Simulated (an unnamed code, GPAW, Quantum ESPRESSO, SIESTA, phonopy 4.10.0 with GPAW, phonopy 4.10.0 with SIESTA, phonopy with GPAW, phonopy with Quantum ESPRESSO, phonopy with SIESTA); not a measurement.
# MoS3 (Pm-3m): modes at Γ in several programs, part 2 of 2

Is this structure of MoS3 (Pm-3m) stable at the zone centre, and do the programs agree?

Quantum ESPRESSO 7.5; DFT LDA, scalar-relativistic, plane waves, JTH PAW pseudopotentials (first level; the others are named where they enter).

So far, highest optical zone-centre mode (no LO-TO term) (cm⁻¹): step 5 (force constants by phonopy, Quantum ESPRESSO LDA (own cell)) 385.

The structure was built from a prototype and need not be the compound's stable phase.

### 7. From forces to phonons, GPAW LDA

Level of this step: DFT LDA, scalar-relativistic, plane waves, GPAW PAW setups (phonopy 4.10.0 with GPAW).

phonons.py reads:

```python
import numpy as np
import phonopy

ph = phonopy.load('phonopy_disp.yaml', produce_fc=False, is_nac=False)
f = np.load('forces.npy')
ph.forces = f - f.mean(axis=1, keepdims=True)
ph.produce_force_constants()
ph.symmetrize_force_constants()
ph.run_qpoints([[0, 0, 0]])
print('THz', np.round(ph.qpoints.frequencies[0], 3))
ph.set_irreps([0, 0, 0], degeneracy_tolerance=0.05)
ph.show_irreps()
```

Started as:

```console
$ python phonons.py
```

The log of the run:

```text
THz [-0.    -0.     0.     0.971  0.971  0.971  3.16   3.16   3.16  11.339
 11.339 11.339]

-------------------------------
  Irreducible representations
-------------------------------
q-point: [0. 0. 0.]
Point group: m-3m
Point group at q-point: m-3m

Original rotation matrices:

     1         2         3         4         5         6
 --------  --------  --------  --------  --------  --------
  1  0  0  -1  0  0   0 -1  0   0  1  0  -1  0  0   1  0  0
  0  1  0   0 -1  0   1  0  0  -1  0  0   0 -1  0   0  1  0
  0  0  1   0  0 -1   0  0  1   0  0 -1   0  0  1   0  0 -1

     7         8         9        10        11        12
 --------  --------  --------  --------  --------  --------
  0  1  0   0 -1  0   1  0  0  -1  0  0   0 -1  0   0  1  0
 -1  0  0   1  0  0   0 -1  0   0  1  0  -1  0  0   1  0  0
  0  0  1   0  0 -1   0  0 -1   0  0  1   0  0 -1   0  0  1

    13        14        15        16        17        18
 --------  --------  --------  --------  --------  --------
 -1  0  0   1  0  0   0  1  0   0 -1  0   0  0  1   0  0 -1
  0  1  0   0 -1  0   1  0  0  -1  0  0   1  0  0  -1  0  0
  0  0 -1   0  0  1   0  0 -1   0  0  1   0  1  0   0 -1  0

    19        20        21        22        23        24
 --------  --------  --------  --------  --------  --------
  0  0  1   0  0 -1   0  0  1   0  0 -1   0  0  1   0  0 -1
  0 -1  0   0  1  0  -1  0  0   1  0  0   0  1  0   0 -1  0
  1  0  0  -1  0  0   0 -1  0   0  1  0  -1  0  0   1  0  0

    25        26        27        28        29        30
 --------  --------  --------  --------  --------  --------
  0  0 -1   0  0  1   0  0 -1   0  0  1   0  0 -1   0  0  1
  1  0  0  -1  0  0   0 -1  0   0  1  0  -1  0  0   1  0  0
  0 -1  0   0  1  0  -1  0  0   1  0  0   0  1  0   0 -1  0

    31        32        33        34        35        36
 --------  --------  --------  --------  --------  --------
  0  0 -1   0  0  1   0  1  0   0 -1  0   1  0  0  -1  0  0
[...]
37        38        39        40        41        42
 --------  --------  --------  --------  --------  --------
[...]
43        44        45        46        47        48
 --------  --------  --------  --------  --------  --------
[...]
Transformation matrix:

 1.000  0.000  0.000
 0.000  1.000  0.000
 0.000  0.000  1.000

Rotation matrices after transformation matrix:

     E         i        C4        S4       C4^2       sgh
 --------  --------  --------  --------  --------  --------
[...]
C4        S4       C4^2       sgh       C2        sgd
 --------  --------  --------  --------  --------  --------
[...]
C4^2       sgh       C2        sgd       C3        S6
 --------  --------  --------  --------  --------  --------
[...]
C2        sgd       C3        S6        C4        S4
 --------  --------  --------  --------  --------  --------
[...]
C3        S6        C2        sgd       C3        S6
 --------  --------  --------  --------  --------  --------
[...]
C4        S4        C3        S6        C4        S4
 --------  --------  --------  --------  --------  --------
[...]
0  1  0   0 -1  0   0  0  1   0  0 -1   0  0  1   0  0 -1
  1  0  0  -1  0  0   1  0  0  -1  0  0   0 -1  0   0  1  0

    C3        S6        C2        sgd       C3        S6
 --------  --------  --------  --------  --------  --------
  0 -1  0   0  1  0  -1  0  0   1  0  0   0 -1  0   0  1  0
  0  0  1   0  0 -1   0  0  1   0  0 -1   0  0 -1   0  0  1
 -1  0  0   1  0  0   0  1  0   0 -1  0   1  0  0  -1  0  0

    C2        sgd       C3        S6        C4        S4
 --------  --------  --------  --------  --------  --------
 -1  0  0   1  0  0   0  1  0   0 -1  0   1  0  0  -1  0  0
  0  0 -1   0  0  1   0  0 -1   0  0  1   0  0 -1   0  0  1
  0 -1  0   0  1  0  -1  0  0   1  0  0   0  1  0   0 -1  0

Character table:

  1 (  -0.000): T1u
    ( 3,   0.0) ( 3, 180.0) ( 1,   0.0) ( 1, 180.0) ( 1, 180.0) ( 1,   0.0)
    ( 1,   0.0) ( 1, 180.0) ( 1, 180.0) ( 1,   0.0) ( 1, 180.0) ( 1,   0.0)
    ( 1, 180.0) ( 1,   0.0) ( 1, 180.0) ( 1,   0.0) ( 0,   0.0) ( 0,   0.0)
    ( 1, 180.0) ( 1,   0.0) ( 0,   0.0) ( 0,   0.0) ( 1,   0.0) ( 1, 180.0)
    ( 0,   0.0) ( 0,   0.0) ( 1, 180.0) ( 1,   0.0) ( 0,   0.0) ( 0,   0.0)
    ( 1,   0.0) ( 1, 180.0) ( 0,   0.0) ( 0,   0.0) ( 1,   0.0) ( 1, 180.0)
    ( 0,   0.0) ( 0,   0.0) ( 1, 180.0) ( 1,   0.0) ( 0,   0.0) ( 0,   0.0)
    ( 1, 180.0) ( 1,   0.0) ( 0,   0.0) ( 0,   0.0) ( 1,   0.0) ( 1, 180.0)

  4 (   0.971): T1u
    ( 3,   0.0) ( 3, 180.0) ( 1,   0.0) ( 1, 180.0) ( 1, 180.0) ( 1,   0.0)
    ( 1,   0.0) ( 1, 180.0) ( 1, 180.0) ( 1,   0.0) ( 1, 180.0) ( 1,   0.0)
    ( 1, 180.0) ( 1,   0.0) ( 1, 180.0) ( 1,   0.0) ( 0,   0.0) ( 0,   0.0)
    ( 1, 180.0) ( 1,   0.0) ( 0,   0.0) ( 0,   0.0) ( 1,   0.0) ( 1, 180.0)
    ( 0,   0.0) ( 0,   0.0) ( 1, 180.0) ( 1,   0.0) ( 0,   0.0) ( 0,   0.0)
    ( 1,   0.0) ( 1, 180.0) ( 0,   0.0) ( 0,   0.0) ( 1,   0.0) ( 1, 180.0)
    ( 0,   0.0) ( 0,   0.0) ( 1, 180.0) ( 1,   0.0) ( 0,   0.0) ( 0,   0.0)
    ( 1, 180.0) ( 1,   0.0) ( 0,   0.0) ( 0,   0.0) ( 1,   0.0) ( 1, 180.0)

  7 (   3.160): T2u
[...]
10 (  11.339): T1u
    ( 3,   0.0) ( 3, 180.0) ( 1,   0.0) ( 1, 180.0) ( 1, 180.0) ( 1,   0.0)
    ( 1,   0.0) ( 1, 180.0) ( 1, 180.0) ( 1,   0.0) ( 1, 180.0) ( 1,   0.0)
    ( 1, 180.0) ( 1,   0.0) ( 1, 180.0) ( 1,   0.0) ( 0,   0.0) ( 0,   0.0)
    ( 1, 180.0) ( 1,   0.0) ( 0,   0.0) ( 0,   0.0) ( 1,   0.0) ( 1, 180.0)
    ( 0,   0.0) ( 0,   0.0) ( 1, 180.0) ( 1,   0.0) ( 0,   0.0) ( 0,   0.0)
    ( 1,   0.0) ( 1, 180.0) ( 0,   0.0) ( 0,   0.0) ( 1,   0.0) ( 1, 180.0)
    ( 0,   0.0) ( 0,   0.0) ( 1, 180.0) ( 1,   0.0) ( 0,   0.0) ( 0,   0.0)
    ( 1, 180.0) ( 1,   0.0) ( 0,   0.0) ( 0,   0.0) ( 1,   0.0) ( 1, 180.0)
```

Worked out from the results:

```
highest optical zone-centre mode (no LO-TO term) : 378.2 cm⁻¹
lowest optical zone-centre mode                  : 32.4 cm⁻¹
```

No LO-TO term; unit eigenvectors of the mass-weighted matrix. Modes at Γ, with each element's share of the kinetic energy:

```tsv
mode	frequency (cm⁻¹)	symmetry	Mo %	S %
1	0.0	T1u	50	50
2	0.0	T1u	50	50
3	0.0	T1u	50	50
4	32.4	T1u	45	55
5	32.4	T1u	45	55
6	32.4	T1u	45	55
7	105.4	T2u	0	100
8	105.4	T2u	0	100
9	105.4	T2u	0	100
10	378.2	T1u	5	95
11	378.2	T1u	5	95
12	378.2	T1u	5	95
```

The highest optical mode goes from 385 cm⁻¹ in the first level to 378 cm⁻¹ in the same cell.

### 8. The two compared: Quantum ESPRESSO LDA JTH PAW 40 (own cell) and GPAW LDA 600

Both runs label their modes, so like is set beside like.

Numbers from this step:

| Quantity | Value |
| --- | --- |
| root-mean-square difference | 9.62 cm⁻¹ |
| largest difference | 15.03 cm⁻¹ |

Optical modes, paired by symmetry label. Frequencies side by side, by row:

```tsv
q (reciprocal lattice)	mode	Quantum ESPRESSO LDA JTH PAW 40 (own cell) (cm⁻¹)	GPAW LDA 600 (cm⁻¹)
0 0 0	4	47.43	32.4
0 0 0	5	47.43	32.4
0 0 0	6	47.43	32.4
0 0 0	7	103.7	105.4
0 0 0	8	103.7	105.4
0 0 0	9	103.7	105.4
0 0 0	10	385.2	378.2
0 0 0	11	385.2	378.2
0 0 0	12	385.2	378.2
```

The largest difference on the solved modes is 15.0 cm⁻¹, 3.9 % of the first level's highest frequency, on a mode that goes from 47 to 32 cm⁻¹.

### 9. Displaced cells, SIESTA LDA TZP

Strictly confined atomic orbitals (TZP) keep the basis small; forces then carry an error of the basis and a ripple from the real-space grid.

This step: DFT LDA, numerical atomic orbitals (TZP), PseudoDojo norm-conserving pseudopotentials converted to PSML (SIESTA 5.4.2).

forces.py reads:

```python
import os
import numpy as np
from ase.io import read, write
from ase.units import Rydberg
from ase.calculators.siesta import Siesta
from ase.calculators.siesta.parameters import Species
from glob import glob

def calculator(label):
    return Siesta(label='siesta', directory=label, command='mpirun -n 4 siesta < PREFIX.fdf > PREFIX.out', xc='PW92', basis_set='TZP',
                  energy_shift=0.005 * Rydberg, mesh_cutoff=800 * Rydberg, spin='non-polarized', pseudo_path=os.path.abspath('pseudo'), symlink_pseudos=True,
                  species=[Species(symbol=e, basis_set='TZP', pseudopotential=e + '.psml') for e in ['Mo', 'S']],
                  fdf_arguments={'kgrid.MonkhorstPack': ['10 0 0 0.0', '0 10 0 0.0', '0 0 10 0.0'], 'SCF.DM.Tolerance': 1e-6, 'MaxSCFIterations': 200, 'SCF.MustConverge': True,
                                 'ElectronicTemperature': '0.1 eV', 'SCF.Mixer.Weight': 0.2, 'SCF.Mixer.History': 8, 'Diag.ParallelOverK': True,
                                 'Grid.CellSampling': ['0.5 0.5 0.0', '0.5 0.0 0.5', '0.0 0.5 0.5']})

forces = []
for name in sorted(glob('POSCAR-*')):
    atoms = read(name, format='vasp')
    atoms.calc = calculator(name.replace('POSCAR', 'disp'))
    forces.append(atoms.get_forces())
    print(name, 'energy', round(atoms.get_potential_energy(), 6), 'eV  largest force', round(float(abs(forces[-1]).max()), 5), 'eV/A', flush=True)
np.save('forces.npy', np.array(forces))
```

POSCAR reads:

```
Mo S 
 1.0000000000000000
     4.6037419999999969    0.0000000000000000    0.0000000000000000
     0.0000000000000000    4.6037419999999969    0.0000000000000000
     0.0000000000000000    0.0000000000000000    4.6037419999999969
 Mo  S  
   1   3
Direct
  0.0000000000000000  0.0000000000000000  0.0000000000000000
  0.0000000000000000  0.0000000000000000  0.5000000000000000
  0.0000000000000000  0.5000000000000000  0.0000000000000000
  0.5000000000000000  0.0000000000000000  0.0000000000000000
```

displace.py reads:

```python
import phonopy
from phonopy.interface.calculator import read_crystal_structure, write_supercells_with_displacements

cell, info = read_crystal_structure('POSCAR', interface_mode='vasp')
ph = phonopy.Phonopy(cell, supercell_matrix=[1, 1, 1], primitive_matrix='P')
ph.generate_displacements(distance=0.02)
write_supercells_with_displacements('vasp', ph.supercell, ph.supercells_with_displacements)
ph.save('phonopy_disp.yaml')
print(len(ph.supercells_with_displacements), 'displaced supercells of', len(ph.supercell), 'atoms')
```

Started as:

```console
$ python displace.py
$ python forces.py
```

The log of the run:

```text
POSCAR-001 energy -2816.132215 eV  largest force 0.15405 eV/A
POSCAR-002 energy -2816.130951 eV  largest force 0.22704 eV/A
```

Worked out from the results:

| Property | Result |
| --- | --- |
| net force left over, by displaced cell | 5.90e-4, 7.00e-5 eV/Å |

The largest force components lie between 0.15 and 0.23 eV/Å.

### 10. From forces to phonons, SIESTA LDA TZP

phonons.py is that of step 7.

Started as:

```console
$ python phonons.py
```

The log of the run:

```text
THz [-1.884 -1.884 -1.884 -0.     0.     0.     2.645  2.645  2.645 12.186
 12.186 12.186]

-------------------------------
  Irreducible representations
-------------------------------
q-point: [0. 0. 0.]
Point group: m-3m
Point group at q-point: m-3m

Original rotation matrices:

     1         2         3         4         5         6
 --------  --------  --------  --------  --------  --------
  1  0  0  -1  0  0   0 -1  0   0  1  0  -1  0  0   1  0  0
  0  1  0   0 -1  0   1  0  0  -1  0  0   0 -1  0   0  1  0
  0  0  1   0  0 -1   0  0  1   0  0 -1   0  0  1   0  0 -1

     7         8         9        10        11        12
 --------  --------  --------  --------  --------  --------
[...]
13        14        15        16        17        18
 --------  --------  --------  --------  --------  --------
[...]
37        38        39        40        41        42
[...]
43        44        45        46        47        48
[...]
Transformation matrix:

 1.000  0.000  0.000
 0.000  1.000  0.000
 0.000  0.000  1.000
[...]
C4^2       sgh       C2        sgd       C3        S6
[...]
C2        sgd       C3        S6        C4        S4
[...]
C3        S6        C2        sgd       C3        S6
[...]
C4        S4        C3        S6        C4        S4
[...]
C3        S6        C2        sgd       C3        S6
 --------  --------  --------  --------  --------  --------
[...]
C2        sgd       C3        S6        C4        S4
 --------  --------  --------  --------  --------  --------
[...]
0  0 -1   0  0  1   0  0 -1   0  0  1   0  0 -1   0  0  1
  0 -1  0   0  1  0  -1  0  0   1  0  0   0  1  0   0 -1  0

Character table:

  1 (  -1.884): T1u
    ( 3,   0.0) ( 3, 180.0) ( 1,   0.0) ( 1, 180.0) ( 1, 180.0) ( 1,   0.0)
    ( 1,   0.0) ( 1, 180.0) ( 1, 180.0) ( 1,   0.0) ( 1, 180.0) ( 1,   0.0)
    ( 1, 180.0) ( 1,   0.0) ( 1, 180.0) ( 1,   0.0) ( 0,   0.0) ( 0,   0.0)
[...]
4 (  -0.000): T1u
[...]
7 (   2.645): T2u
[...]
10 (  12.186): T1u
[...]
( 0,   0.0) ( 0,   0.0) ( 1, 180.0) ( 1,   0.0) ( 0,   0.0) ( 0,   0.0)
    ( 1, 180.0) ( 1,   0.0) ( 0,   0.0) ( 0,   0.0) ( 1,   0.0) ( 1, 180.0)
```

Numbers from this step:

| Item | Value |
| --- | --- |
| highest optical zone-centre mode (no LO-TO term) | 406.5 cm⁻¹ |
| lowest optical zone-centre mode | -62.85 cm⁻¹ |

No LO-TO term; unit eigenvectors of the mass-weighted matrix. The modes at Γ (shares of kinetic energy by element, %) (negative means imaginary):

```tsv
mode	frequency (cm⁻¹)	symmetry	Mo %	S %
1	-62.9	T1u	44	56
2	-62.9	T1u	44	56
3	-62.9	T1u	44	56
4	0.0	T1u	50	50
5	0.0	T1u	50	50
6	0.0	T1u	50	50
7	88.2	T2u	0	100
8	88.2	T2u	0	100
9	88.2	T2u	0	100
10	406.5	T1u	6	94
11	406.5	T1u	6	94
12	406.5	T1u	6	94
```

Displacements in mode 1 (-62.9 cm⁻¹), the largest set to 1:
```
Mo1  0.13  0.73  0.18
S2  -0.18 -1.00 -0.04
S3  -0.18 -0.17 -0.24
S4  -0.03 -1.00 -0.24
```

Displacements in mode 8 (88.2 cm⁻¹), the largest set to 1:
```
Mo1  0.00  0.00  0.00
S2  -0.01 -0.29  0.00
S3   0.01  0.00 -1.00
S4   0.00  0.29  1.00
```

The highest optical mode goes from 385 cm⁻¹ in the first level to 406 cm⁻¹ in the same cell. An imaginary mode of 63i cm⁻¹ appears.

### 11. Side by side: Quantum ESPRESSO LDA JTH PAW 40 (own cell) and SIESTA LDA TZP

Numbers from this step:

* root-mean-square difference: 65.46 cm⁻¹
* largest difference: 110.3 cm⁻¹

Optical modes, paired by symmetry label. Frequencies side by side, by row:

```tsv
q (reciprocal lattice)	mode	Quantum ESPRESSO LDA JTH PAW 40 (own cell) (cm⁻¹)	SIESTA LDA TZP (cm⁻¹)
0 0 0	4	47.43	-62.85
0 0 0	5	47.43	-62.85
0 0 0	6	47.43	-62.85
0 0 0	7	103.7	88.21
0 0 0	8	103.7	88.21
0 0 0	9	103.7	88.21
0 0 0	10	385.2	406.5
0 0 0	11	385.2	406.5
0 0 0	12	385.2	406.5
```

The largest difference on the solved modes is 110.3 cm⁻¹, 29 % of the first level's highest frequency, on a mode that goes from 47 to 63i cm⁻¹.

### 12. The ladder

Results are set side by side.

Optical modes at the zone centre, no LO-TO term. Levels:

```tsv
level	volume (Å³/atom)	highest (cm⁻¹)	median (cm⁻¹)	lowest optical (cm⁻¹)	imaginary modes
Quantum ESPRESSO LDA JTH PAW 40 (own cell)	24.39	385.2	103.7	47.4	0
GPAW LDA 600	24.39	378.2	105.4	32.4	0
SIESTA LDA TZP	24.39	406.5	88.2	-62.9	3
```

The highest mode spans 378.2 to 406.5 cm⁻¹ over the rows.

### 13. Outcome

```yaml
space_group_after_relaxation: Pm-3m
highest_and_lowest_optical_mode_quantum_espresso_lda_jth_paw_40_own_cell: 385 and 47 cm⁻¹
highest_and_lowest_optical_mode_gpaw_lda_600: 378 and 32 cm⁻¹
highest_and_lowest_optical_mode_siesta_lda_tzp: 406 and -63 cm⁻¹
highest_optical_zone_centre_mode_no_lo_to_term_first_level: 385.2 cm⁻¹
```

What this shows: With Quantum ESPRESSO LDA the optical modes of MoS3 at the zone centre run from 47 to 385 cm⁻¹, so it is stable at Γ. In the first level's cell, GPAW LDA 600 misses Quantum ESPRESSO LDA JTH PAW 40 by 2.5 %, and SIESTA LDA TZP, the farthest, misses it by 17 % of its highest frequency (root mean square). GPAW LDA 600 and SIESTA LDA TZP stand 15 % apart by the same measure. Imaginary modes count as negative numbers here; near zero a small change of the force constants moves a frequency far, so these shares overstate differences in soft modes and another measure could rank the levels otherwise. Only SIESTA LDA TZP has imaginary modes at the zone centre. These are harmonic frequencies at zero temperature: anharmonic shifts and linewidths and thermal expansion are left out. In a metal the frequencies hang on the k mesh and the smearing, most of all near Kohn anomalies. The unnamed code's run uses PAW files made for PBE under another functional. The structure is a hypothetical one, built on a prototype. The electrons are smeared by 0.1 eV in the forces, which acts like an electron temperature; in a metal or semimetal, modes can move by several per cent with it and with the k mesh.

[Host names and launcher messages were left out of these logs when they were recorded.]

[Logs are printed without paths, hosts, clocks, repeated set-up lines and the standing remarks that a program may print on its own settings, such as how far it seeks lower states.]

[Hosts, paths, dates, database ids (printed as entryN), source tags and the programs' standing remarks are cut or masked in the printed files.]
